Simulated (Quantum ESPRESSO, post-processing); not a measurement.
# 1T-PtSSe, 1 layer: a series in biaxial strain, part 9 of 9

Aim: how the results for 1T-PtSSe, 1 layer change with biaxial strain.

Quantum ESPRESSO 7.5; plane-wave DFT, PBE, GBRV ultrasoft pseudopotentials.

So far. Step 12 (Relaxing the ions, 3 %): The relaxation lowers the energy by 13 meV an atom. Step 15 (Relaxation with pw.x, 4 %): The relaxation lowers the energy by 22 meV an atom.

### 16. Self-consistent run, 4 %

File m8.scf.in:

```
&control
  prefix = 'm8.scf'
  outdir = './out'
  pseudo_dir = './pseudo'
  calculation = 'scf'
  tprnfor = .true.
  tefield = .true.
  dipfield = .true.
/
&system
  ibrav = 0
  nat = 3
  ntyp = 3
  ecutwfc = 40
  ecutrho = 200
  occupations = 'smearing'
  smearing = 'fd'
  degauss = 0.002
  edir = 3
  emaxpos = 0.97
  eopreg = 0.04
  eamp = 0.0
  nbnd = 18
/
&electrons
  conv_thr = 1e-09
  mixing_beta = 0.4
  electron_maxstep = 120
  mixing_mode = 'plain'
/
ATOMIC_SPECIES
  Se  78.9710  se_pbe_v1.uspp.F.UPF
  Pt  195.0840  pt_pbe_v1.4.uspp.F.UPF
  S   32.0600  s_pbe_v1.4.uspp.F.UPF
CELL_PARAMETERS angstrom
  3.80432298896000 0.00000000000000 0.00000000000000
  -1.90216149448000 3.29464035264000 0.00000000000000
  0.00000000000000 0.00000000000000 17.12240764700000
ATOMIC_POSITIONS crystal
  Se  0.666666666700 0.333333333300 0.432589237000
  Pt  0.000000000000 0.000000000000 0.505477421500
  S   0.333333333300 0.666666666700 0.571673597500
K_POINTS automatic
  12 12 1 0 0 0
```

The run is started by

```sh
OMP_NUM_THREADS=1 mpirun -n 4 pw.x -nk 4 -in m8.scf.in > m8.scf.out
```

The log of the run:

```text
[banner, memory and clock lines left out]
Program PWSCF v.7.5 starts
[...]
number of electrons       =        28.00
     number of Kohn-Sham states=           18
     kinetic-energy cutoff     =      40.0000  Ry
     charge density cutoff     =     200.0000  Ry
[...]
number of k points=    74  Fermi-Dirac smearing, width (Ry)=  0.0020
[...]
Dense  grid:    69313 G-vectors     FFT dimensions: (  36,  36, 150)
[...]
negative rho (up, down):  1.856E-01 0.000E+00
[...]
Starting wfcs are   20 randomized atomic wfcs
[...]
negative rho (up, down):  1.740E-01 0.000E+00
[...]
estimated scf accuracy    <       2.25887448 Ry
[...]
negative rho (up, down):  1.762E-01 0.000E+00
[...]
estimated scf accuracy    <       1.55341232 Ry
[...]
negative rho (up, down):  1.746E-01 0.000E+00
[...]
estimated scf accuracy    <       0.02943751 Ry
[...]
negative rho (up, down):  1.742E-01 0.000E+00
[...]
estimated scf accuracy    <       0.08887774 Ry
[...]
negative rho (up, down):  1.738E-01 0.000E+00
[...]
estimated scf accuracy    <       0.00893976 Ry
[...]
negative rho (up, down):  1.738E-01 0.000E+00
[...]
estimated scf accuracy    <       0.00355915 Ry
[...]
negative rho (up, down):  1.738E-01 0.000E+00
[...]
estimated scf accuracy    <       0.00023081 Ry
[...]
negative rho (up, down):  1.739E-01 0.000E+00
[...]
estimated scf accuracy    <       0.00000303 Ry
[...]
negative rho (up, down):  1.739E-01 0.000E+00
[...]
estimated scf accuracy    <       0.00000098 Ry
[...]
negative rho (up, down):  1.739E-01 0.000E+00
[...]
estimated scf accuracy    <       0.00000019 Ry
[...]
negative rho (up, down):  1.739E-01 0.000E+00
[...]
Total length         31.0624 bohr
[...]
estimated scf accuracy    <       0.00000008 Ry
[...]
negative rho (up, down):  1.739E-01 0.000E+00
[...]
Computed dipole along edir(3) :
        Dipole               -0.0941 Ry au,         -0.2391 Debye
        Dipole field         -0.0008 Ry au,
        Potential amp.        0.0507 Ry
        Total length         31.0624 bohr
[...]
the Fermi energy is    -0.9607 ev
!    total energy              =    -278.46728860 Ry
     estimated scf accuracy    <          6.2E-10 Ry
     smearing contrib. (-TS)   =      -0.00000000 Ry
     internal energy E=F+TS    =    -278.46728860 Ry
[...]
one-electron contribution =    -843.65154255 Ry
     hartree contribution      =     425.09418341 Ry
     xc contribution           =     -94.86786844 Ry
     ewald contribution        =     234.95786224 Ry
     electric field correction =       0.00007675 Ry
     convergence has been achieved in  12 iterations
     negative rho (up, down):  1.739E-01 0.000E+00
[...]
Total force =     0.000024     Total SCF correction =     0.000050
[...]
```

Wall time 94 s (4 MPI ranks of Arm Neoverse N1, shared host); peak memory 0.63 GiB; 6.3 min of CPU time.

This step gave:

* free energy: -3788.7405 eV
* Fermi energy: -0.9607 eV
* dipole along the normal: -0.04978 e·Å
* valence top, on the run's zero: -1.594 eV
* conduction bottom, on the run's zero: -0.3469 eV
* gap by band count: 1.247 eV

### 17. Ground state, 4 %

Level of this step: plane-wave DFT, PBE, PseudoDojo fully relativistic norm-conserving pseudopotentials (Quantum ESPRESSO 7.5).

File m8.soc.in:

```
&control
  prefix = 'm8.soc'
  outdir = './out'
  pseudo_dir = './pseudo'
  calculation = 'scf'
  tprnfor = .true.
/
&system
  ibrav = 0
  nat = 3
  ntyp = 3
  ecutwfc = 78
  ecutrho = 312
  occupations = 'smearing'
  smearing = 'fd'
  degauss = 0.002
  noncolin = .true.
  lspinorb = .true.
  nbnd = 46
/
&electrons
  conv_thr = 1e-07
  mixing_beta = 0.4
  electron_maxstep = 120
  mixing_mode = 'plain'
/
ATOMIC_SPECIES
  Se  78.9710  Se.dojo-fr-pbe-0.4-standard.upf
  Pt  195.0840  Pt.dojo-fr-pbe-0.4-standard.upf
  S   32.0600  S.dojo-fr-pbe-0.4-standard.upf
CELL_PARAMETERS angstrom
  3.80432298896000 0.00000000000000 0.00000000000000
  -1.90216149448000 3.29464035264000 0.00000000000000
  0.00000000000000 0.00000000000000 17.12240764700000
ATOMIC_POSITIONS crystal
  Se  0.666666666700 0.333333333300 0.432589237000
  Pt  0.000000000000 0.000000000000 0.505477421500
  S   0.333333333300 0.666666666700 0.571673597500
K_POINTS automatic
  6 6 1 0 0 0
```

The run is started by

```sh
OMP_NUM_THREADS=1 mpirun -n 4 pw.x -nk 2 -in m8.soc.in > m8.soc.out
```

The log of the run:

```text
[banner, memory and clock lines left out]
Program PWSCF v.7.5 starts
[...]
Message from routine setup:
[...]
number of electrons       =        40.00
     number of Kohn-Sham states=           46
     kinetic-energy cutoff     =      78.0000  Ry
     charge density cutoff     =     312.0000  Ry
[...]
number of k points=     7  Fermi-Dirac smearing, width (Ry)=  0.0020
[...]
Dense  grid:   134911 G-vectors     FFT dimensions: (  45,  45, 192)
[...]
negative rho (up, down):  4.640E-05 0.000E+00
     Starting wfcs are   46 randomized atomic wfcs
[...]
negative rho (up, down):  1.670E-06 0.000E+00
[...]
estimated scf accuracy    <       0.43429714 Ry
[...]
negative rho (up, down):  1.041E-06 0.000E+00
[...]
estimated scf accuracy    <       0.42747915 Ry
[...]
negative rho (up, down):  7.781E-07 0.000E+00
[...]
estimated scf accuracy    <       0.05081601 Ry
[...]
estimated scf accuracy    <       0.00668678 Ry
[...]
estimated scf accuracy    <       0.00384427 Ry
[...]
estimated scf accuracy    <       0.00017502 Ry
[...]
estimated scf accuracy    <       0.00001098 Ry
[...]
estimated scf accuracy    <       0.00000107 Ry
[...]
estimated scf accuracy    <       0.00000012 Ry
[...]
the Fermi energy is    -0.4572 ev
!    total energy              =    -526.20258750 Ry
     estimated scf accuracy    <       0.00000002 Ry
     smearing contrib. (-TS)   =      -0.00000000 Ry
     internal energy E=F+TS    =    -526.20258750 Ry
[...]
one-electron contribution =   -1797.34992117 Ry
     hartree contribution      =     893.50699061 Ry
     xc contribution           =    -102.26419089 Ry
     ewald contribution        =     479.90453394 Ry
     convergence has been achieved in  10 iterations
[...]
Total force =     0.002385     Total SCF correction =     0.000758
[...]
```

Wall time 2.2 min (4 MPI ranks); peak memory 1.1 GiB; 8.6 min of CPU time.

Read from the output:

| Item | Value |
| --- | --- |
| free energy | -7159.3509 eV |
| Fermi energy | -0.4572 eV |
| valence top, on the run's zero | -1.097 eV |
| conduction bottom, on the run's zero | 0.3288 eV |
| gap by band count | 1.425 eV |

### 18. The series side by side

The series in one table, energies over the lowest:

```tsv
biaxial strain	energy (eV)	gap along the path (eV)	upper vacuum level over the valence top of the mesh (eV)	lower vacuum level over that top (eV)	gap with spin-orbit coupling (eV)
-4 %	0.1187	1.367	6.137	5.417	1.232
-3 %	0.0666	1.482	6.239	5.511	1.332
-2 %	0.0296	1.56	6.308	5.575	1.407
-1 %	0.0075	1.541	6.339	5.603	1.393
0 %	0.0000	1.499	6.363	5.627	1.36
1 %	0.0066	1.441	6.357	5.622	1.316
2 %	0.0270	1.372	6.338	5.606	1.262
3 %	0.0603	1.298	6.313	5.588	1.202
4 %	0.1062	1.22	6.288	5.57	1.14
```

### 19. The arithmetic

A parabola through the energies within ±2 % has E = 70.68 eV × ε² -0.062 eV × ε; for the curvature, over A = 11.588 Å² this is 70.68 × 1/11.588 × 16.02 = 98 N/m.

### 20. Outcome

* C11 + C12: 98 N/m
* gap along the path, at -4 % and at 4 %: 1.37, 1.22 eV
* upper vacuum level over the valence top of the mesh, at -4 % and at 4 %: 6.14, 6.29 eV
* lower vacuum level over that top, at -4 % and at 4 %: 5.42, 5.57 eV
* gap with spin-orbit coupling, at -4 % and at 4 %: 1.23, 1.14 eV

The series holds 9 members; C11 + C12: 98 N/m (PBE, GBRV ultrasoft). The energy is lowest near zero strain. From -4 % to 4 % the gap along the path goes from 1.37 to 1.22 eV by way of 1.56 at -2 %. From -4 % to 4 % the upper vacuum level over the valence top of the mesh goes from 6.14 to 6.29 eV by way of 6.36 at 0 %. From -4 % to 4 % the lower vacuum level over that top goes from 5.42 to 5.57 eV by way of 5.63 at 0 %. From -4 % to 4 % the gap with spin-orbit coupling goes from 1.23 to 1.14 eV by way of 1.41 at -2 %. Semilocal gaps are too small; the 1×1 cell can't ripple over many cells under compression as a free sheet would.

[Logs are printed without paths, hosts, clocks, repeated set-up lines and the standing remarks that a program may print on its own settings, such as how far it seeks lower states.]

[Hosts, paths, dates, database ids (printed as entryN), source tags and the programs' standing remarks are cut or masked in the printed files.]

[Maps of the electrostatic potential energy from the unnamed code leave out the sawtooth potential of an applied field or a dipole correction, so their vacuum need not be flat; planar profiles and work functions include it.]
